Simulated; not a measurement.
# Gaps and decay in ZnSe/CdS stacks, part 5 of 5

Aim: gap, minibands and decay constants of ZnSe/CdS superlattices of several periods. The crystals are ZnSe zinc blende(001) and CdS zinc blende(001), on a common net of side 4.059 Å (+0.0 % and -3.4 % against typed lattice constants near PBE's). Layer spacings come from each crystal relaxed along the normal on that net, and the joins take bond lengths estimated from both crystals. The stacks are then relaxed. The first steps treat the bulk crystals alone. LDA has lattice constants of its own, so the true strain differs.

LDA DFT, plane waves, PAW files (the session's first sound run).

So far. Step 10 (Band edges of the superlattice, atomic layers of each …): For the gap on the k-mesh, step 7 gave 0.903 eV; this run, with 16 atoms and atomic layers of each crystal 8×8, gives 0.923 eV. Step 11 (Minibands and complex bands along the stacking, atomic …): At the listed wavevectors the last open channel is at -0.06 eV and the next at +0.96 eV on the grid.

### Step 12. Relaxing the interfaces, stack ZnSe 2 / CdS 4, atomic layers of each crystal 2×4

This step: LDA DFT, plane waves, PAW files.

System of this step: ZnSe (2) / CdS (4). The cell holds 6 atoms: 1 Se, 1 Zn, 2 S and 2 Cd. Its edges and angles: a = 4.059 Å, b = 4.059 Å, c = 8.876 Å, α = 76.8°, β = 76.8°, γ = 90.0°. Regions: 0: ZnSe, 2 atoms (1 Se and 1 Zn); 1: CdS, 4 atoms (2 S and 2 Cd). The structure's axis is c.

The stack is relaxed at a fixed cell, since the spacings at the joins were only estimated. The total length stays as laid.

input.yaml reads:

```yaml
crystal:
  lattice:
    - [4.059, 0.0, 0.0]
    - [0.0, 4.059, 0.0]
    - [2.0295, 2.0295, 8.3991684348]
  atoms:
    - { symbol: Se, position: [0.5, 0.0, 0.0] }
    - { symbol: Zn, position: [0.4203447829, 0.4203447829, 0.1593104343] }
    - { symbol: S, position: [-0.140978148, 0.359021852, 0.2819562959] }
    - { symbol: Cd, position: [-0.2269637493, -0.2269637493, 0.4539274987] }
    - { symbol: S, position: [0.1870506493, -0.3129493507, 0.6258987014] }
    - { symbol: Cd, position: [0.1010650479, 0.1010650479, 0.7978699042] }
kpoints:
  mp_grid: { grid: [6, 6, 4] }
scf:
  occupations: { method: fixed }
  max_iter: 120
hamiltonian:
  xc: lda
output:
  eigenvalues: false
  forces: true
relax:
  f_tol: 0.02
  max_steps: 40
```

Launch:

```console
dft run input.yaml --threads 4 --pin off --max-ram 10240MiB --backend cpu --events-out ev --progress --plain --runs-dir out
```

Numbers of over 12 decimals in the logs are rounded to 6 here.

Log:

```text
[...]
Crystal: 6 atoms, lattice volume = 138.380 Å³
Basis set: ecut = 420 eV, 2721 PW (Γ)
Bands: 48, of which v1, the nominal top of the filled ones, is band 40 counted from 1 (39 counted from 0)
Symmetry: 1 space group operations
k-points: 76 of 144 (time reversal used)
[...]
F+E_penalty+E_count = -26608.12263371 eV   max|allowed force component| = 1.910e-2 eV/Å
  atoms:
    - { symbol: Se, position: [0.504343, 0.00434251, -0.00868545] }
    - { symbol: Zn, position: [0.425958, 0.425958, 0.148083] }
    - { symbol: S, position: [-0.143730, 0.356270, 0.287460] }
    - { symbol: Cd, position: [-0.229662, -0.229662, 0.459324] }
    - { symbol: S, position: [0.184525, -0.315475, 0.630951] }
    - { symbol: Cd, position: [0.099085, 0.099085, 0.801831] }
[...]
[key lines of the parts left out:]
SCF converged after 6 iterations
Free energy (F): -26608.122634 eV
Fermi energy:    7.286910 eV
```

Run time: 47 s. Hardware: 4 threads of Arm Neoverse V1, shared host; peak memory 0.69 GiB.

Relaxation path:

| step | energy less that of the first step (eV) | largest force component (eV/Å) |
| --- | --- | --- |
| 1 | 0.0000 | 0.6602 |
| 2 | -0.0603 | 0.3246 |
| 3 | -0.0728 | 0.1302 |
| 4 | -0.0746 | 0.0215 |
| 5 | -0.0746 | 0.0191 |

The atoms that moved most (Å):

```
atom     dx     dy      dz  length
 Zn2  0.000  0.000  -0.094   0.094
 Se1  0.000  0.000  -0.073   0.073
  S3  0.000  0.000   0.046   0.046
 Cd4  0.000  0.000   0.045   0.045
  S5  0.000  0.000   0.042   0.042
 Cd6  0.000  0.000   0.033   0.033
```

The relaxed structure:

```xyz
6
Lattice="4.0590 0.0000 0.0000 0.0000 4.0590 0.0000 2.0295 2.0295 8.3992" Properties=species:S:1:pos:R:3 pbc="T T T"
Se    2.0295    0.0000   -0.0730
Zn    2.0295    2.0295    1.2438
S     0.0000    2.0295    2.4144
Cd    0.0000    0.0000    3.8579
S     2.0295    0.0000    5.2995
Cd    2.0295    2.0295    6.7347
```

The largest force component on a free atom ends at 0.019 eV/Å.

### Step 13. Band edges of the superlattice, atomic layers of each crystal 2×4, k-mesh 6×6×4

Another period, with its own band edges.

input.yaml reads:

```yaml
crystal:
  lattice:
    - [4.059, 0.0, 0.0]
    - [0.0, 4.059, 0.0]
    - [2.0295, 2.0295, 8.3991684348]
  atoms:
    - { symbol: Se, position: [0.5043430614, 0.00434251, -0.0086854534] }
    - { symbol: Zn, position: [0.4259579304, 0.4259579593, 0.1480831901] }
    - { symbol: S, position: [-0.1437301743, 0.356270251, 0.2874596051] }
    - { symbol: Cd, position: [-0.2296617837, -0.2296617265, 0.4593237602] }
    - { symbol: S, position: [0.1845247753, -0.3154750482, 0.630950506] }
    - { symbol: Cd, position: [0.0990847737, 0.0990846371, 0.8018312265] }
kpoints:
  mp_grid: { grid: [6, 6, 4] }
  band_path: { path: [VBM, CBM], npoints: 24 }
scf:
  occupations: { method: fixed }
  max_iter: 120
hamiltonian:
  xc: lda
output:
  eigenvalues: true
  write_potential: true
  write_density: true
  volumetric_format: npy
```

Log:

```text
[...]
Crystal: 6 atoms, lattice volume = 138.380 Å³
Basis set: ecut = 420 eV, 2721 PW (Γ)
Bands: 48, of which v1, the nominal top of the filled ones, is band 40 counted from 1 (39 counted from 0)
Symmetry: 1 space group operations
k-points: 76 of 144 (time reversal used)
[...]
--- Band table (eV; the first three rows and the last of 76) ---
  k-point 0: bands = [... 36 lower, 5.6970, 7.1843, 7.2136, 7.2870, 8.2093, 10.6271, 10.7744, 10.9014, ... 4 higher]
  k-point 1: bands = [... 36 lower, 5.9600, 6.4957, 7.0296, 7.1296, 8.9500, 10.3960, 10.7016, 11.0489, ... 4 higher]
  k-point 2: bands = [... 36 lower, 6.2517, 6.3977, 6.6816, 6.9013, 9.8047, 10.0786, 10.5223, 10.8712, ... 4 higher]
  k-point 75: bands = [... 36 lower, 4.7061, 4.8953, 5.1410, 5.1768, 10.3109, 11.1893, 11.7038, 11.8127, ... 4 higher]
[key lines of the parts left out:]
SCF converged after 8 iterations
Free energy (F): -26608.122634 eV
Fermi energy:    7.286985 eV
```

Elapsed: 80 s, on 4 threads; peak memory 0.71 GiB; 5.3 min of CPU time.

Levels at VBM (eV): -7.84, -7.79, -7.77, -7.73, -7.55, -7.53, -7.50, -6.58, -6.54, -6.46, -6.37, -6.24, -3.53, -3.44, -2.23, -1.99, -1.72, -1.59, -0.10, -0.07, 0.00, 0.92, 3.34, 3.49, 3.61, 4.31, 6.09, 6.10, 6.11.

The searched edges give 0.922 eV, as on the mesh.

For the gap on the k-mesh, step 7 gave 0.903 eV; this run, with 6 atoms and atomic layers of each crystal 2×4, gives 0.922 eV.

### Step 14. Minibands and complex bands along the stacking, atomic layers of each crystal 2×4, k-mesh 6×6×4

This step: LDA DFT, plane waves, PAW files; complex bands by layer matching along the plane's normal.

The whole cell is now the period, so open channels are minibands and Im kz is the decay through the stack.

Edit input.yaml of step 13 so:

```diff
@@ -14,3 +14,2 @@
   mp_grid: { grid: [6, 6, 4] }
-  band_path: { path: [VBM, CBM], npoints: 24 }
 scf:
@@ -22,4 +21,6 @@
   eigenvalues: true
-  write_potential: true
-  write_density: true
-  volumetric_format: npy
+  transmission:
+    leads: [[0, 0]]
+    kpoints: [[0.0, 0.0], [0.5, 0.0]]
+    e_range: [-1.5, 2.42]
+    de: 0.06
```

Log:

```text
[...]
Crystal: 6 atoms, lattice volume = 138.380 Å³
Basis set: ecut = 420 eV, 2721 PW (Γ)
Bands: 48, of which v1, the nominal top of the filled ones, is band 40 counted from 1 (39 counted from 0)
Symmetry: 1 space group operations
k-points: 76 of 144 (time reversal used)
[...]
k-point 2: bands = [... 36 lower, 6.2517, 6.3977, 6.6816, 6.9013, 9.8047, 10.0786, 10.5223, 10.8712, ... 4 higher]
  k-point 75: bands = [... 36 lower, 4.7061, 4.8953, 5.1410, 5.1768, 10.3109, 11.1893, 11.7038, 11.8127, ... 4 higher]
--- Transmission ---
  basis      : 145 plane waves across, 11 finite elements along
  points     : 2, as listed
[...]
channels       : 0.000000e0 a spin
[...]
slowest decay  : 0.0839 /Å at (0.0000, 0.0000)
[key lines of the parts left out:]
SCF converged after 8 iterations
Free energy (F): -26608.122634 eV
Fermi energy:    7.286985 eV
```

Wall time 24 s (4 threads); peak memory 0.71 GiB.

At the listed wavevectors the last open channel is at -0.06 eV and the next at +0.96 eV on the grid. At +0.48 eV, the grid energy nearest the filling level (the middle of the gap on the SCF mesh), the slowest state at the listed wavevectors decays with κ = 0.0839 Å⁻¹, its amplitude falling by e over 12 Å.

### Step 15. The same cell, other settings: hamiltonian.xc = "pbesol"

This step: PBEsol DFT, plane waves, PAW files; complex bands by layer matching along the plane's normal; changed: hamiltonian.xc = "pbesol".

This run repeats an earlier one, its twin (the minibands run), with one setting changed (hamiltonian.xc; files written aside). It is meant to test how much rests on the functional.

Edit input.yaml of step 14 so:

```diff
@@ -18,3 +18,3 @@
 hamiltonian:
-  xc: lda
+  xc: pbesol
 output:
```

Log:

```text
[...]
Crystal: 6 atoms, lattice volume = 138.380 Å³
Basis set: ecut = 420 eV, 2721 PW (Γ)
Bands: 48, of which v1, the nominal top of the filled ones, is band 40 counted from 1 (39 counted from 0)
Symmetry: 1 space group operations
k-points: 76 of 144 (time reversal used)
[...]
SCF iter   1: F=—  HF=-26846.861547 eV  |F-HF|=—  |Δ(HF+E_count)|=         —  Δρ=4.95e-3  dr2=4.33e-2  ethr=1.77e-3  ⟨swp⟩=5.0  Hψ=11188  notcnv=0  defer=433
[...]
SCF iter   8: F=-26846.849442 eV  HF=-26846.849442 eV  |F-HF|=5.88e-8  |Δ(HF+E_count)|=   4.92e-7  Δρ=5.40e-6  dr2=3.76e-8  ethr=1.25e-10  ⟨swp⟩=9.7  Hψ=15415  notcnv=0
SCF 1 converged in 8 iterations: F = -26846.849442 eV  dr2 = 3.76e-8
[...]
transmission: 11 of 22 steps passed
transmission: 22 of 22 steps passed
SCF converged after 8 iterations
Free energy (F): -26846.849442 eV
[...]
Internal energy: -26846.849442 eV  (E = F + TS)
E sigma→0 (E₀):  -26846.849442 eV
Fermi energy:    7.469059 eV
[...]
--- Band table (eV; the first three rows and the last of 76) ---
  k-point 0: bands = [... 36 lower, 5.8805, 7.3663, 7.3950, 7.4691, 8.5192, 10.8712, 11.0332, 11.1551, ... 4 higher]
  k-point 1: bands = [... 36 lower, 6.1440, 6.7086, 7.2126, 7.3133, 9.2301, 10.6392, 10.9652, 11.3086, ... 4 higher]
  k-point 2: bands = [... 36 lower, 6.4326, 6.5761, 6.8704, 7.0879, 10.0687, 10.3556, 10.7666, 11.1340, ... 4 higher]
  k-point 75: bands = [... 36 lower, 4.8947, 5.0860, 5.3259, 5.3636, 10.5504, 11.4495, 11.9371, 12.0410, ... 4 higher]
--- Transmission ---
  basis      : 145 plane waves across, 11 finite elements along
  points     : 2, as listed
[...]
channels       : 0.000000e0 a spin
[...]
slowest decay  : 0.0940 /Å at (0.0000, 0.0000)
```

Elapsed: 25 s, on 4 threads; peak memory 0.72 GiB.

This step gave:

| Quantity | Value |
| --- | --- |
| free energy | -26846.8494 eV |
| Fermi energy | 7.469 eV |
| gap on the k-mesh | 1.050 eV |
| decay constant at the filling level, zone centre | 0.09401 Å⁻¹ |
| decay constant at the filling level, slowest listed point | 0.094 Å⁻¹ |

Lower lead, k parallel (0, 0); values up to 1.5 1/Å, a degenerate pair printed once or twice; energies at which all values exceed this have no row. The Im kz of the slowest decaying states by energy, zero at the highest filled level on the SCF mesh:

```csv
energy (eV),decay 1 (Å⁻¹),decay 2 (Å⁻¹),decay 3 (Å⁻¹),decay 4 (Å⁻¹)
-1.50,1.07,1.42,1.43,-
-1.32,1.05,1.41,1.42,-
-1.14,1.04,1.40,1.41,-
-0.90,0.0919,1.02,1.39,1.39
-0.72,0.0497,0.114,1.01,1.38
-0.54,0.101,0.989,1.37,1.37
-0.30,0.964,1.36,1.36,-
-0.12,0.944,1.35,1.35,-
0.00,0.00491,0.0548,0.114,0.929
0.06,0.0668,0.109,0.152,0.922
0.24,0.0872,0.210,0.227,0.898
0.42,0.0945,0.268,0.277,0.874
0.66,0.0893,0.323,0.327,0.839
0.84,0.0726,0.354,0.356,0.811
1.02,0.0299,0.379,0.380,0.782
1.26,0.406,0.407,0.742,1.26
1.44,0.422,0.423,0.710,1.24
1.62,0.436,0.437,0.677,1.23
1.80,0.447,0.449,0.642,1.22
1.98,0.456,0.458,0.604,1.21
2.22,0.465,0.467,0.551,1.19
2.40,0.470,0.472,0.506,1.17
```

Lower lead, k parallel (0, 0). Re kz of states that move upwards against energy, zero at the highest filled level on the SCF mesh:

```
energy (eV)  channel 1 (Å⁻¹)  channel 2 (Å⁻¹)  channel 3 (Å⁻¹)
      -1.50           -0.334           0.0986            0.123
      -1.38           -0.310            0.162            0.167
      -1.26           -0.286            0.210            0.218
      -1.20           -0.274            0.231            0.246
      -1.08           -0.250            0.274            0.314
      -0.96           -0.227            0.322                -
      -0.84           -0.203                -                -
      -0.78           -0.191                -                -
      -0.66           -0.167                -                -
      -0.54           -0.323           -0.142                -
      -0.42           -0.267           -0.115                -
      -0.36           -0.329           -0.239           -0.102
      -0.24           -0.241           -0.178          -0.0707
      -0.12           -0.162          -0.0915          -0.0237
       0.00                -                -                -
       0.06                -                -                -
       0.18                -                -                -
       0.30                -                -                -
       0.42                -                -                -
       0.48                -                -                -
       0.60                -                -                -
       0.72                -                -                -
       0.84                -                -                -
       0.90                -                -                -
       1.02                -                -                -
       1.14           0.0543                -                -
       1.26           0.0868                -                -
       1.32            0.101                -                -
       1.44            0.126                -                -
       1.56            0.149                -                -
       1.68            0.172                -                -
       1.74            0.183                -                -
       1.86            0.205                -                -
       1.98            0.227                -                -
       2.10            0.249                -                -
       2.16            0.261                -                -
       2.28            0.284                -                -
       2.40            0.308                -                -
```

Lower lead, k parallel (0.5, 0); values up to 1.5 1/Å, a degenerate pair printed once or twice; energies at which all values exceed this have no row. Table of Im kz of the slowest decaying states by energy, zero at the highest filled level on the SCF mesh:

```
energy (eV)  decay 1 (Å⁻¹)  decay 2 (Å⁻¹)  decay 3 (Å⁻¹)  decay 4 (Å⁻¹)
      -1.50          0.808           1.29              -              -
      -1.32          0.700           1.29              -              -
      -1.20         0.0214          0.590           1.30              -
      -1.02          0.163           1.32              -              -
      -0.90          0.491           1.34              -              -
      -0.72         0.0999          0.641           1.45           1.45
      -0.54          0.155          0.706           1.35              -
      -0.42          0.180          0.734           1.31              -
      -0.24          0.209          0.763           1.28              -
      -0.12          0.224          0.777           1.27              -
       0.00          0.236          0.787           1.28              -
       0.06          0.241          0.792           1.29              -
       0.24          0.255          0.802           1.40              -
       0.36          0.262          0.807           1.25              -
       0.54          0.270          0.811           1.17              -
       0.66          0.273          0.813           1.13              -
       0.84          0.276          0.814           1.09              -
       1.02          0.276          0.813           1.05              -
       1.14          0.274          0.811           1.02              -
       1.32          0.270          0.808          0.988              -
       1.44          0.265          0.805          0.966              -
       1.62          0.255          0.799          0.935              -
       1.80          0.241          0.793          0.905              -
       1.92          0.230          0.788          0.885              -
       2.10          0.209          0.780          0.856              -
       2.22          0.191          0.774          0.837              -
       2.40          0.156          0.764          0.809              -
```

The least decay constant is 0.094 Å⁻¹ against 0.0839 Å⁻¹ in the twin: a change of +12 %.

### Step 16. Summary of results

| Item | Value |
| --- | --- |
| gap, 2+8 layers | 0.903 eV |
| gap, 8+8 layers | 0.923 eV |
| gap, 2+4 layers | 0.922 eV |
| least decay at +0.48 eV, listed points, 2+8 layers | 0.0827 Å⁻¹ |
| least decay at +0.48 eV, listed points, 8+8 layers | 0.0775 Å⁻¹ |
| least decay at +0.48 eV, listed points, 2+4 layers | 0.0839 Å⁻¹ |

**Reading.** The gap is smallest for 2+8 layers and largest for 8+8, a spread of 0.019 eV (0.903 to 0.923 eV). Only the first crystal's layer differs between these two. Thickening the first crystal alone, from 2 to 8 planes, takes the gap from 0.903 to 0.923 eV. A semilocal functional narrows gaps.

[Logs are printed without paths, hosts, clocks, repeated set-up lines and the standing remarks that a program may print on its own settings, such as how far it seeks lower states.]

[Hosts, paths, dates, database ids (printed as entryN), source tags and the programs' standing remarks are cut or masked in the printed files.]
